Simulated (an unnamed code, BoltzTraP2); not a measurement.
## Band extrema and thermoelectric coefficients of NaCuCl2 (invented, alpha-NaFeO2 type)

Wanted: the gap, valleys, effective masses and constant-relaxation-time transport of NaCuCl2 (invented, alpha-NaFeO2 type).

Program: the unnamed code. Level of theory: DFT PBEsol, scalar-relativistic, plane waves, PAW. Results are calculated unless marked as measured.

### Step 1. Set-up

Symmetry: R-3m, No. 166, trigonal system. Conventional cell: a = 3.825 Å, b = 3.825 Å, c = 18.741 Å, α = 90.00°, β = 90.00°, γ = 120.00°. Na has 6 Cl at 2.71 Å nearest. Nearest to Cu lie 6 Cl at 2.71 Å. Nearest to Cl lie 3 Na at 2.71 Å and 3 Cu at 2.71 Å. Farther neighbours and most contacts between anions are not listed.

### Step 2. A first look on a coarse mesh

A cheap first run: it tells metal from semiconductor and sets the mesh and the occupations of what follows.

input.yaml reads:

```yaml
crystal:
  lattice:
    - [1.912724, 1.104312, 6.24693]
    - [-1.912724, 1.104312, 6.24693]
    - [0.0, -2.208623, 6.24693]
  atoms:
    - { symbol: Na, position: [1.0, 0.0, 0.0] }
    - { symbol: Cu, position: [0.5, 0.5, 0.5] }
    - { symbol: Cl, position: [0.25, 0.25, 0.25] }
    - { symbol: Cl, position: [0.75, 0.75, 0.75] }
kpoints:
  mp_grid: { grid: [6, 6, 6] }
hamiltonian:
  xc: pbesol
scf:
  occupations: { method: gaussian, width: 0.1 }
output:
  forces: true
  stress: true
  eigenvalues: true
```

The run is started by

```sh
dft run input.yaml --threads 2 --pin off --max-ram 5120MiB --backend cpu --events-out ev --progress --plain --runs-dir out
```

Numbers of over 12 decimals in the logs are rounded to 6 here.

The log of the run:

```text
basis.fft_grid_basis auto: the FFT boxes are laid along the combinations [[1, 0, -1], [0, 1, -1], [0, 0, 1]] of the cell's own vectors, 3.825, 3.825 and 6.626 Å long. The dense box has 27×27×45 points. Along the cell's own vectors, as sized, it would have 45×45×45, 2.78 times as many. Of the 12 symmetry operations that the crystal satisfies within crystal.symmetry.tolerance (time reversal apart; of a slab, those that [...]
Engine: dft, x86_64-unknown-linux-gnu
Pseudopotentials: kind: paw
Pseudopotential: Na, paw, valence charge 9, recommended cutoff 420 eV (normal), Na.paw
Pseudopotential: Cu, paw, valence charge 19, recommended cutoff 420 eV (normal), Cu.paw
Pseudopotential: Cl, paw, valence charge 7, recommended cutoff 420 eV (normal), Cl.paw
Functional definition: PBEsol
  exchange = pbesol_x
  correlation = pbesol_c
Crystal: 4 atoms, lattice volume = 79.170 Å³
Basis set: ecut = 420 eV, 1527 PW (Γ), FFT grids on a1−a3, a2−a3, a3, exchange–correlation on 54×54×90 points (8 copies of the dense FFT grid, shifted against one another)
Bands: 26, of which v1, the nominal top of the filled ones, is band 21 counted from 1 (20 counted from 0)
Symmetry: 12 space group operations
Space group: R-3m (ITA 166), of the structure as read, at distance tolerance 4.3e-5 Å
k-points: 32 of 216
Non-local potential: Na, projectors of the file, l = 0: 3, l = 1: 2, l = 2: 1
Non-local potential: Cu, projectors of the file, l = 0: 3, l = 1: 2, l = 2: 3, l = 3: 1
Non-local potential: Cl, projectors of the file, l = 0: 2, l = 1: 2, l = 2: 2
PAW form: soft (Blöchl's): semilocal exchange-correlation on the pseudo side does not see the compensation charge
PAW frozen core: Na, regenerated for the run's functional, and the local potential with it (the file was generated under x = pbe(κ = 0.804, μ = 0.219515), c = pbe(β = 0.066725))
PAW frozen core: Cu, regenerated for the run's functional, and the local potential with it (the file was generated under x = pbe(κ = 0.804, μ = 0.219515), c = pbe(β = 0.066725))
PAW frozen core: Cl, regenerated for the run's functional, and the local potential with it (the file was generated under x = pbe(κ = 0.804, μ = 0.219515), c = pbe(β = 0.066725))
PAW one-centre angular grid: Na, 110 points (default); XC on 64 Gauss nodes
PAW one-centre angular grid: Cu, 590 points (default); XC on 64 Gauss nodes
PAW one-centre angular grid: Cl, 110 points (default); XC on 64 Gauss nodes
Initial density: superposition of atomic densities (neutral atoms: chi_scale 0, normalization atom), corrected by the library's trained network
Initial wavefunctions: pseudopotential atomic-orbital guess
Functional: x = pbesol(κ = 0.804, μ = 0.123457), c = pbesol(β = 0.046)
SCF iter   1: F=—  HF=-10189.909781 eV  |F-HF|=—  |Δ(HF+E_count)|=         —  Δρ=7.23e-3  dr2=4.26e-2  ethr=1.77e-3  ⟨swp⟩=5.7  Hψ=3318  notcnv=0
preconditioner: auto → Resta (q_TF=auto, 2.455 Å⁻¹)  ε∞=4.1  [insulator: Δε(μ)=1.152 eV  Ē_g=13.442 eV  σ=0.100 eV  W_gap=1.00  n_scr=22 (ndim 8)  ℏωp=23.6 eV  f_vac=0.033  D(μ)=0.00/eV (n_scr^D=0)  ε∞_Penn≈4.1]
SCF iter   2: F=—  HF=-10189.898327 eV  |F-HF|=—  |Δ(HF+E_count)|=   1.15e-2  Δρ=2.92e-3  dr2=9.37e-3  ethr=1.01e-4  ⟨swp⟩=2.3  Hψ=1546  notcnv=0  defer=9
SCF iter   3: F=—  HF=-10189.896752 eV  |F-HF|=—  |Δ(HF+E_count)|=   1.57e-3  Δρ=3.24e-3  dr2=4.52e-3  ethr=2.23e-5  ⟨swp⟩=2.1  Hψ=1474  notcnv=0
automatic band count: iteration 3 solves 25 bands in place of 26: the levels show a gap, and the empty bands left out lie too high to hold charge; the band table lists the bands solved (type scf.n_extra_bands for more)
SCF iter   4: F=—  HF=-10189.895530 eV  |F-HF|=—  |Δ(HF+E_count)|=   1.22e-3  Δρ=5.85e-4  dr2=1.82e-4  ethr=1.08e-5  ⟨swp⟩=2.6  Hψ=1320  notcnv=0
SCF iter   5: F=—  HF=-10189.895563 eV  |F-HF|=—  |Δ(HF+E_count)|=   3.28e-5  Δρ=7.95e-5  dr2=5.53e-6  ethr=4.32e-7  ⟨swp⟩=2.2  Hψ=973  notcnv=0
SCF iter   6: F=—  HF=-10189.895547 eV  |F-HF|=—  |Δ(HF+E_count)|=   1.60e-5  Δρ=4.08e-5  dr2=7.89e-7  ethr=1.32e-8  ⟨swp⟩=3.0  Hψ=1432  notcnv=0
SCF iter   7: F=-10189.895548 eV  HF=-10189.895548 eV  |F-HF|=9.57e-9  |Δ(HF+E_count)|=   6.79e-7  Δρ=8.99e-6  dr2=4.05e-8  ethr=2.38e-10  ⟨swp⟩=3.3  Hψ=3478  notcnv=0
SCF 1 converged in 7 iterations: F = -10189.895548 eV  dr2 = 4.05e-8
  greatest PAW one-centre occupation: 1.000 electrons in one spin orbital (limit 2), on the Cu atom at site 1 (counted from 0), in its partial waves of l = 1
SCF converged after 7 iterations
Free energy (F): -10189.895548 eV
Harris-Foulkes:  -10189.895548 eV  (|F-HF|=9.57e-9)
Internal energy: -10189.895548 eV  (E = F + TS)
E sigma→0 (E₀):  -10189.895548 eV
Fermi energy:    6.338118 eV
--- Per-component energies (eV) ---
  E_band       = -737.239009
  E_kinetic    = 742.975667
  E_local      = -7513.249121  (includes V_loc(G=0)·N_el)
  E_nonlocal   = 591.288122
  E_hartree    = 3184.504309
  E_xc         = -335.126926
  E_vxc        = -402.214056  (∫ρ·V_xc dr)
  E_paw        = -3186.086837  (= ΣΔE_a)
  E_vpaw       = -525.037325  (= ΣTr[D̂ρ^β])
  E_aug_tail   = 0.000421  (compensation charges beyond the density's cutoff)
  E_ewald      = -3674.618943
  E_core_change = 0.417760  (= ΣΔE_core)
  E_smearing   = -0.000000  (= −TS)
  E_closure    = -0.000000  (closes the sum)
  Σ components = -10189.895548   (vs F -10189.895548, Δ=0.00e0)
--- Forces (eV/Å), atoms counted from 1 ---
  atom   1  Na     0.00000000     0.00000000    -0.00000000
  atom   2  Cu     0.00000000     0.00000000     0.00000000
  atom   3  Cl     0.00000000    -0.00000003    -0.97132988
  atom   4  Cl     0.00000000     0.00000003     0.97132988
  max |Σ_I F_I| component: 2.22e-16 eV/Å
--- Stress (GPa, compression-positive) ---
       -2.673150       0.000000       0.000000
        0.000000      -2.673150      -0.000000
        0.000000      -0.000000      -3.569534
  P = ⅓ Tr σ = -2.9719 GPa (-29.719 kbar)
--- Band table (eV; the first three rows and the last of 32) ---
  k-point 0: bands = [... 17 lower, 5.0854, 5.1128, 5.5766, 5.5766, 6.9208, 9.6954, 12.9933, 12.9933]
  k-point 1: bands = [... 17 lower, 5.1621, 5.1872, 5.5481, 5.5624, 7.7897, 10.5027, 11.7141, 13.3642]
  k-point 2: bands = [... 17 lower, 5.2456, 5.2821, 5.5749, 5.5795, 8.7382, 10.7181, 12.0330, 12.7980]
  k-point 31: bands = [... 17 lower, 5.0881, 5.0927, 5.6222, 5.6222, 8.2317, 9.4084, 13.0813, 13.1921]
```

Wall time 0.64 s (2 threads of AMD EPYC 9R45, shared host); peak memory 0.44 GiB.

The column dr2 measures how far the density is from self-consistency, as an energy; F and HF (Harris–Foulkes) agree once it is small.

Numbers from this step:

```yaml
free_energy: -10189.8955 eV
pressure: -2.972 GPa
energy_per_atom: -2547.4739 eV
volume_per_atom: 19.79 Å³
vbm_k: 0, -0.5, -0.5
cbm_k: 0, 0, 0
gap_on_the_ground_state_mesh: 1.175 eV
direct_gap_on_the_ground_state_mesh: 1.344 eV
```

Force by atom:

```csv
atom,x (eV/Å),y (eV/Å),z (eV/Å),size
Na1,0.000,0.000,0.000,0.000
Cu2,0.000,0.000,0.000,0.000
Cl3,0.000,0.000,-0.971,0.971
Cl4,0.000,0.000,0.971,0.971
```

The cell starts stretched (-3.0 GPa), and the mesh shows a gap of 1.18 eV.

### Step 3. Rough relaxation

The start is far from rest, so a rough relaxation on the coarse mesh comes first.

input.yaml: that of step 2 with these lines changed.

```diff
@@ -20 +20,6 @@
   eigenvalues: true
+relax:
+  adjacent_minimum: "off"
+  f_tol: 0.05
+  max_steps: 80
+  cell: { stress_tol: 0.5 }
```

The log of the run:

```text
[...]
Crystal: 4 atoms, lattice volume = 79.170 Å³
Basis set: ecut = 420 eV, 1527 PW (Γ), FFT grids on a1−a3, a2−a3, a3, exchange–correlation on 54×54×90 points (8 copies of the dense FFT grid, shifted against one another)
Bands: 26, of which v1, the nominal top of the filled ones, is band 21 counted from 1 (20 counted from 0)
Symmetry: 12 space group operations
[...]
k-points: 32 of 216
[...]
SCF iter   1: F=—  HF=-10189.909781 eV  |F-HF|=—  |Δ(HF+E_count)|=         —  Δρ=7.23e-3  dr2=4.26e-2  ethr=1.77e-3  ⟨swp⟩=5.7  Hψ=3318  notcnv=0
[...]
SCF iter   7: F=-10189.895548 eV  HF=-10189.895548 eV  |F-HF|=9.49e-9  |Δ(HF+E_count)|=   6.79e-7  Δρ=8.98e-6  dr2=4.05e-8  ethr=2.38e-10  ⟨swp⟩=7.0  Hψ=4163  notcnv=0
SCF 1 converged in 7 iterations: F = -10189.895548 eV  dr2 = 4.05e-8
[...]
relax step   1: F+E_penalty+E_count = -10189.89554756 eV  Δ(F+E_penalty+E_count) = +0.000e0 eV  max|allowed force component| = 9.713e-1 eV/Å  Δτ_max = 0.0000 Å  P = -2.972 GPa  Ω = 79.170 Å³  (7 SCF iters, dr2 threshold 1.00e-7 eV, accepted)
Crystal: 4 atoms, lattice volume = 74.925 Å³
Basis set: ecut = 420 eV, 1467 PW (Γ), FFT grids on a1−a3, a2−a3, a3, exchange–correlation on 54×54×90 points (8 copies of the dense FFT grid, shifted against one another)
[...]
iter 1 solved again at ethr=2.78e-4 eV; its pass at ethr=3.10e-3 eV (dr2=1.17e-1 eV) is discarded
[...]
SCF iter   7: F=-10190.170252 eV  HF=-10190.170252 eV  |F-HF|=3.81e-8  |Δ(HF+E_count)|=   4.99e-7  Δρ=1.63e-5  dr2=1.23e-7  ethr=9.52e-10  ⟨swp⟩=7.9  Hψ=3741  notcnv=0
SCF 2 converged in 7 iterations: F = -10190.170252 eV  dr2 = 1.23e-7
relax step   2: F+E_penalty+E_count = -10190.17025196 eV  Δ(F+E_penalty+E_count) = -2.747e-1 eV  max|allowed force component| = 1.200e-1 eV/Å  Δτ_max = 0.1867 Å  P = -0.931 GPa  Ω = 74.925 Å³  energy of the carried Pulay correction = +7.498e-4 eV  (7 SCF iters, dr2 threshold 4.00e-7 eV, accepted)
Crystal: 4 atoms, lattice volume = 73.346 Å³
Basis set: ecut = 420 eV, 1443 PW (Γ), FFT grids on a1−a3, a2−a3, a3, exchange–correlation on 54×54×90 points (8 copies of the dense FFT grid, shifted against one another)
[...]
SCF iter   6: F=-10190.175755 eV  HF=-10190.175755 eV  |F-HF|=2.03e-8  |Δ(HF+E_count)|=   2.44e-7  Δρ=1.70e-5  dr2=1.82e-7  ethr=9.52e-10  ⟨swp⟩=5.6  Hψ=3640  notcnv=0
SCF 3 converged in 6 iterations: F = -10190.175755 eV  dr2 = 1.82e-7
[...]
relax step   3: F+E_penalty+E_count = -10190.17575456 eV  Δ(F+E_penalty+E_count) = -5.503e-3 eV  max|allowed force component| = 6.984e-2 eV/Å  Δτ_max = 0.0271 Å  P = +0.224 GPa  Ω = 73.346 Å³  energy of the carried Pulay correction = +1.039e-3 eV  (6 SCF iters, dr2 threshold 4.00e-7 eV, accepted)
[...]
relax step   4: F+E_penalty+E_count = -10190.17658398 eV  Δ(F+E_penalty+E_count) = -8.294e-4 eV  max|allowed force component| = 9.925e-4 eV/Å  Δτ_max = 0.0104 Å  P = -0.034 GPa  Ω = 73.618 Å³  energy of the carried Pulay correction = +9.889e-4 eV  (5 SCF iters, dr2 threshold 3.05e-7 eV, accepted)
[...]
SCF iter   5: F=-10190.175418 eV  HF=-10190.175418 eV  |F-HF|=8.80e-10  |Δ(HF+E_count)|=   4.66e-8  Δρ=2.60e-6  dr2=1.57e-9  ethr=9.52e-12  ⟨swp⟩=4.8  Hψ=2997  notcnv=0
SCF 5 converged in 5 iterations: F = -10190.175418 eV  dr2 = 1.57e-9
relax step   5: F+E_penalty+E_count = -10190.17541815 eV  Δ(F+E_penalty+E_count) = +1.166e-3 eV  max|allowed force component| = 1.155e-3 eV/Å  Δτ_max = 0.0000 Å  P = -0.025 GPa  Ω = 73.618 Å³  stress off target by 3.78e-2 GPa  SCF on the basis re-selected at this cell (its energy is not comparable with the rows above)  (5 SCF iters)
basis re-selected at this cell: Δ(F+E_penalty+E_count) = +1.166e-3 eV, ΔP = +0.009 GPa vs the last step (what re-selecting the basis moved, of the pressure what is left beyond the Pulay correction that the steps carried, after the strain that the cell walked since its last selection, with what the two solves' SCF thresholds leave and, on support functions, any second-order correction that the steps lacked; it is no m [...]
SCF converged after 5 iterations
Free energy (F): -10190.175418 eV
[...]
Internal energy: -10190.175418 eV  (E = F + TS)
E sigma→0 (E₀):  -10190.175418 eV
Fermi energy:    7.587729 eV
[...]
--- Forces (eV/Å), atoms counted from 1 ---
  atom   1  Na     0.00000000     0.00000000    -0.00000000
  atom   2  Cu     0.00000000     0.00000000     0.00000000
  atom   3  Cl    -0.00000000     0.00000000     0.00115532
  atom   4  Cl     0.00000000    -0.00000000    -0.00115532
  max |Σ_I F_I| component: 1.47e-29 eV/Å
--- Stress (GPa, compression-positive) ---
       -0.037779       0.000000      -0.000000
        0.000000      -0.037779       0.000000
       -0.000000       0.000000       0.000251
  P = ⅓ Tr σ = -0.0251 GPa (-0.251 kbar)
--- Band table (eV; the first three rows and the last of 32) ---
  k-point 0: bands = [... 17 lower, 5.8546, 6.0164, 6.7977, 6.7977, 8.3271, 10.4860, 13.6515, 13.6515, ... 1 higher]
  k-point 1: bands = [... 17 lower, 5.9761, 6.0905, 6.6176, 6.7379, 9.3494, 11.3256, 12.3928, 14.2179, ... 1 higher]
  k-point 2: bands = [... 17 lower, 6.0708, 6.1231, 6.5972, 6.7213, 10.4552, 11.5268, 12.6982, 13.8809, ... 1 higher]
  k-point 31: bands = [... 17 lower, 5.8572, 5.9939, 6.8414, 6.8414, 9.8271, 10.3596, 12.6736, 13.8548, ... 1 higher]
--- Relaxed structure (4 steps of the walk, 4 accepted, 1 SCFs on fresh bases) ---
  F+E_penalty+E_count = -10190.17541815 eV   max|allowed force component| = 1.155e-3 eV/Å   (the final SCF, on the basis selected at the relaxed cell)
  cell:  # Å, volume = 73.6180 Å³
    - [1.876157, 1.083200, 6.037473]
    - [-1.876157, 1.083200, 6.037473]
    - [0, -2.166399, 6.037473]
  atoms:
    - { symbol: Na, position: [1.0, 5.551115123125783e-17, -5.551115123125783e-17] }
    - { symbol: Cu, position: [0.500000, 0.500000, 0.500000] }
    - { symbol: Cl, position: [0.239147, 0.239147, 0.239147] }
    - { symbol: Cl, position: [0.760853, 0.760853, 0.760853] }
```

The job ended after 3.1 s (2 threads; peak memory 0.46 GiB).

Step by step:

```csv
step,energy less that of the first step (eV),largest force component (eV/Å),pressure (GPa),volume (Å³)
1,0.0000,0.9713,-2.97,79.17
2,-0.2747,0.1200,-0.93,74.92
3,-0.2802,0.0698,0.22,73.35
4,-0.2810,0.0010,-0.03,73.62
5*,-0.2799,0.0012,-0.03,73.62
```

Relaxation steps marked * repeat the geometry before them on a plane-wave basis chosen anew for their cell, so energy and pressure can jump there.

Forces are held to the 12 operations that the run works with; a distortion that breaks them can't arise in this run.

```csv
"conventional cell, symmetrised",before,after,change
a (Å),3.825,3.752,-1.9 %
b (Å),3.825,3.752,-1.9 %
c (Å),18.741,18.112,-3.4 %
volume (Å³/atom),19.79,18.40,-7.0 %
```

The atoms that moved most (Å, as changes of fractional coordinates times the final cell):

```csv
atom,dx,dy,dz,length
Cl4,0.000,0.000,0.197,0.197
Cl3,0.000,0.000,-0.197,0.197
```

Numbers from this step:

```yaml
free_energy: -10190.1754 eV
pressure: -0.02510 GPa
energy_per_atom: -2547.5439 eV
volume_per_atom: 18.40 Å³
vbm_k: -0.5, -0.5, -0.5
gap_on_the_ground_state_mesh: 1.486 eV
direct_gap_on_the_ground_state_mesh: 1.529 eV
```

The relaxation ends with a largest force component of 0.0012 eV/Å and a pressure of -0.03 GPa.

### Step 4. Relaxation

Band edges move by tens of meV for each per cent of volume, so cell and ions are relaxed before anything is read from the bands.

input.yaml reads:

```yaml
crystal:
  lattice:
    - [1.8761565768, 1.0831996657, 6.0374729318]
    - [-1.8761565768, 1.0831996657, 6.0374729318]
    - [0.0, -2.1663988483, 6.0374730185]
  atoms:
    - { symbol: Na, position: [1.0, 0.0, 0.0] }
    - { symbol: Cu, position: [0.5, 0.5, 0.5] }
    - { symbol: Cl, position: [0.2391473185, 0.2391473185, 0.2391473185] }
    - { symbol: Cl, position: [0.7608526815, 0.7608526815, 0.7608526815] }
kpoints:
  mp_grid: { grid: [9, 9, 9] }
hamiltonian:
  xc: pbesol
scf:
  occupations: { method: gaussian, width: 0.02 }
output:
  forces: true
  stress: true
  eigenvalues: true
relax:
  adjacent_minimum: "off"
  f_tol: 0.005
  max_steps: 80
  cell: { stress_tol: 0.05 }
```

The log of the run:

```text
[...]
Crystal: 4 atoms, lattice volume = 73.618 Å³
Basis set: ecut = 420 eV, 1443 PW (Γ), FFT grids on a1−a3, a2−a3, a3, exchange–correlation on 54×54×90 points (8 copies of the dense FFT grid, shifted against one another)
Bands: 26, of which v1, the nominal top of the filled ones, is band 21 counted from 1 (20 counted from 0)
Symmetry: 12 space group operations
[...]
--- Relaxed structure (1 steps of the walk, 1 accepted, 1 SCFs on fresh bases) ---
[...]
cell:  # Å, volume = 73.6180 Å³
    - [1.876157, 1.083200, 6.037473]
    - [-1.876157, 1.083200, 6.037473]
    - [0.0, -2.166399, 6.037473]
  atoms:
    - { symbol: Na, position: [1.0, 0.0, -5.551115123125783e-17] }
    - { symbol: Cu, position: [0.5, 0.5, 0.5] }
    - { symbol: Cl, position: [0.2391473185, 0.2391473185, 0.239147] }
    - { symbol: Cl, position: [0.760853, 0.760853, 0.7608526815] }
[key lines of the parts left out:]
SCF converged after 6 iterations
Free energy (F): -10190.175751 eV
Fermi energy:    7.583514 eV
P = ⅓ Tr σ = -0.0285 GPa (-0.285 kbar)
```

Wall time 2.9 s (2 threads); peak memory 0.52 GiB.

Little changed from the start: no atom moved by 0.005 Å and no cell edge by 0.1 %.

Numbers from this step:

- free energy: -10190.1758 eV
- pressure: -0.02847 GPa
- VBM k: 0.4444, 0.4444, 0.4444
- gap on the ground-state mesh: 1.487 eV
- direct gap on the ground-state mesh: 1.530 eV

### Step 5. Tight relaxation

The runs that follow take small differences, which need a base closer to rest than an ordinary relaxation gives.

input.yaml: that of step 4 with these lines changed.

```diff
@@ -15,3 +15,3 @@
 scf:
-  occupations: { method: gaussian, width: 0.02 }
+  occupations: { method: fixed }
 output:
@@ -22,4 +22,4 @@
   adjacent_minimum: "off"
-  f_tol: 0.005
-  max_steps: 80
-  cell: { stress_tol: 0.05 }
+  f_tol: 0.001
+  max_steps: 60
+  cell: { stress_tol: 0.01 }
```

The log of the run:

```text
[...]
Crystal: 4 atoms, lattice volume = 73.618 Å³
Basis set: ecut = 420 eV, 1443 PW (Γ), FFT grids on a1−a3, a2−a3, a3, exchange–correlation on 54×54×90 points (8 copies of the dense FFT grid, shifted against one another)
Bands: 26, of which v1, the nominal top of the filled ones, is band 21 counted from 1 (20 counted from 0)
Symmetry: 12 space group operations
[...]
--- Relaxed structure (3 steps of the walk, 3 accepted, 1 SCFs on fresh bases) ---
[...]
cell:  # Å, volume = 73.5672 Å³
    - [1.875001, 1.082532, 6.040750]
    - [-1.875001, 1.082532, 6.040750]
    - [0, -2.165064, 6.040750]
  atoms:
    - { symbol: Na, position: [1.0, 0.0, -5.551115123125783e-17] }
    - { symbol: Cu, position: [0.5, 0.5, 0.5] }
    - { symbol: Cl, position: [0.239157, 0.239157, 0.239157] }
    - { symbol: Cl, position: [0.760843, 0.760843, 0.760843] }
[key lines of the parts left out:]
SCF converged after 6 iterations
Free energy (F): -10190.175764 eV
Fermi energy:    6.848772 eV
P = ⅓ Tr σ = 0.0044 GPa (0.044 kbar)
```

Elapsed: 5.3 s, on 2 threads; peak memory 0.52 GiB.

Relaxation path:

```csv
step,energy less that of the first step (eV),largest force component (eV/Å),pressure (GPa),volume (Å³)
1,0.0000,0.0005,-0.03,73.62
2,0.0000,0.0009,-0.01,73.59
3,0.0000,0.0006,0.00,73.57
4*,0.0000,0.0006,0.00,73.57
```

Relaxation steps marked * repeat the geometry before them on a plane-wave basis chosen anew for their cell, so energy and pressure can jump there.

The run keeps the 12 symmetry operations that it works with, so distortions that break them were not tested.

```csv
"conventional cell, symmetrised",before,after,change
a (Å),3.752,3.750,-0.1 %
b (Å),3.752,3.750,-0.1 %
c (Å),18.112,18.122,+0.1 %
volume (Å³/atom),18.40,18.39,-0.1 %
```

Final coordinates:

```xyz
4
Lattice="1.8750 1.0825 6.0407 -1.8750 1.0825 6.0407 0.0000 -2.1651 6.0407" Properties=species:S:1:pos:R:3 pbc="T T T"
Na    1.8750    1.0825    6.0407
Cu    0.0000    0.0000    9.0611
Cl    0.0000    0.0000    4.3341
Cl    0.0000    0.0000   13.7882
```

This step gave:

```
pressure                            : 0.004377 GPa
volume per atom                     : 18.39 Å³
gap on the ground-state mesh        : 1.490 eV
direct gap on the ground-state mesh : 1.532 eV
```

The cell shrank by 0.1 % in volume.

(Part 1 of 3 ends here.)

[Launcher and loader lines and one remark on files are left out of these logs.]

[Logs are printed without paths, hosts, clocks, repeated set-up lines and the standing remarks that a program may print on its own settings, such as how far it seeks lower states.]

[Hosts, paths, dates, database ids (printed as entryN), source tags and the programs' standing remarks are cut or masked in the printed files.]
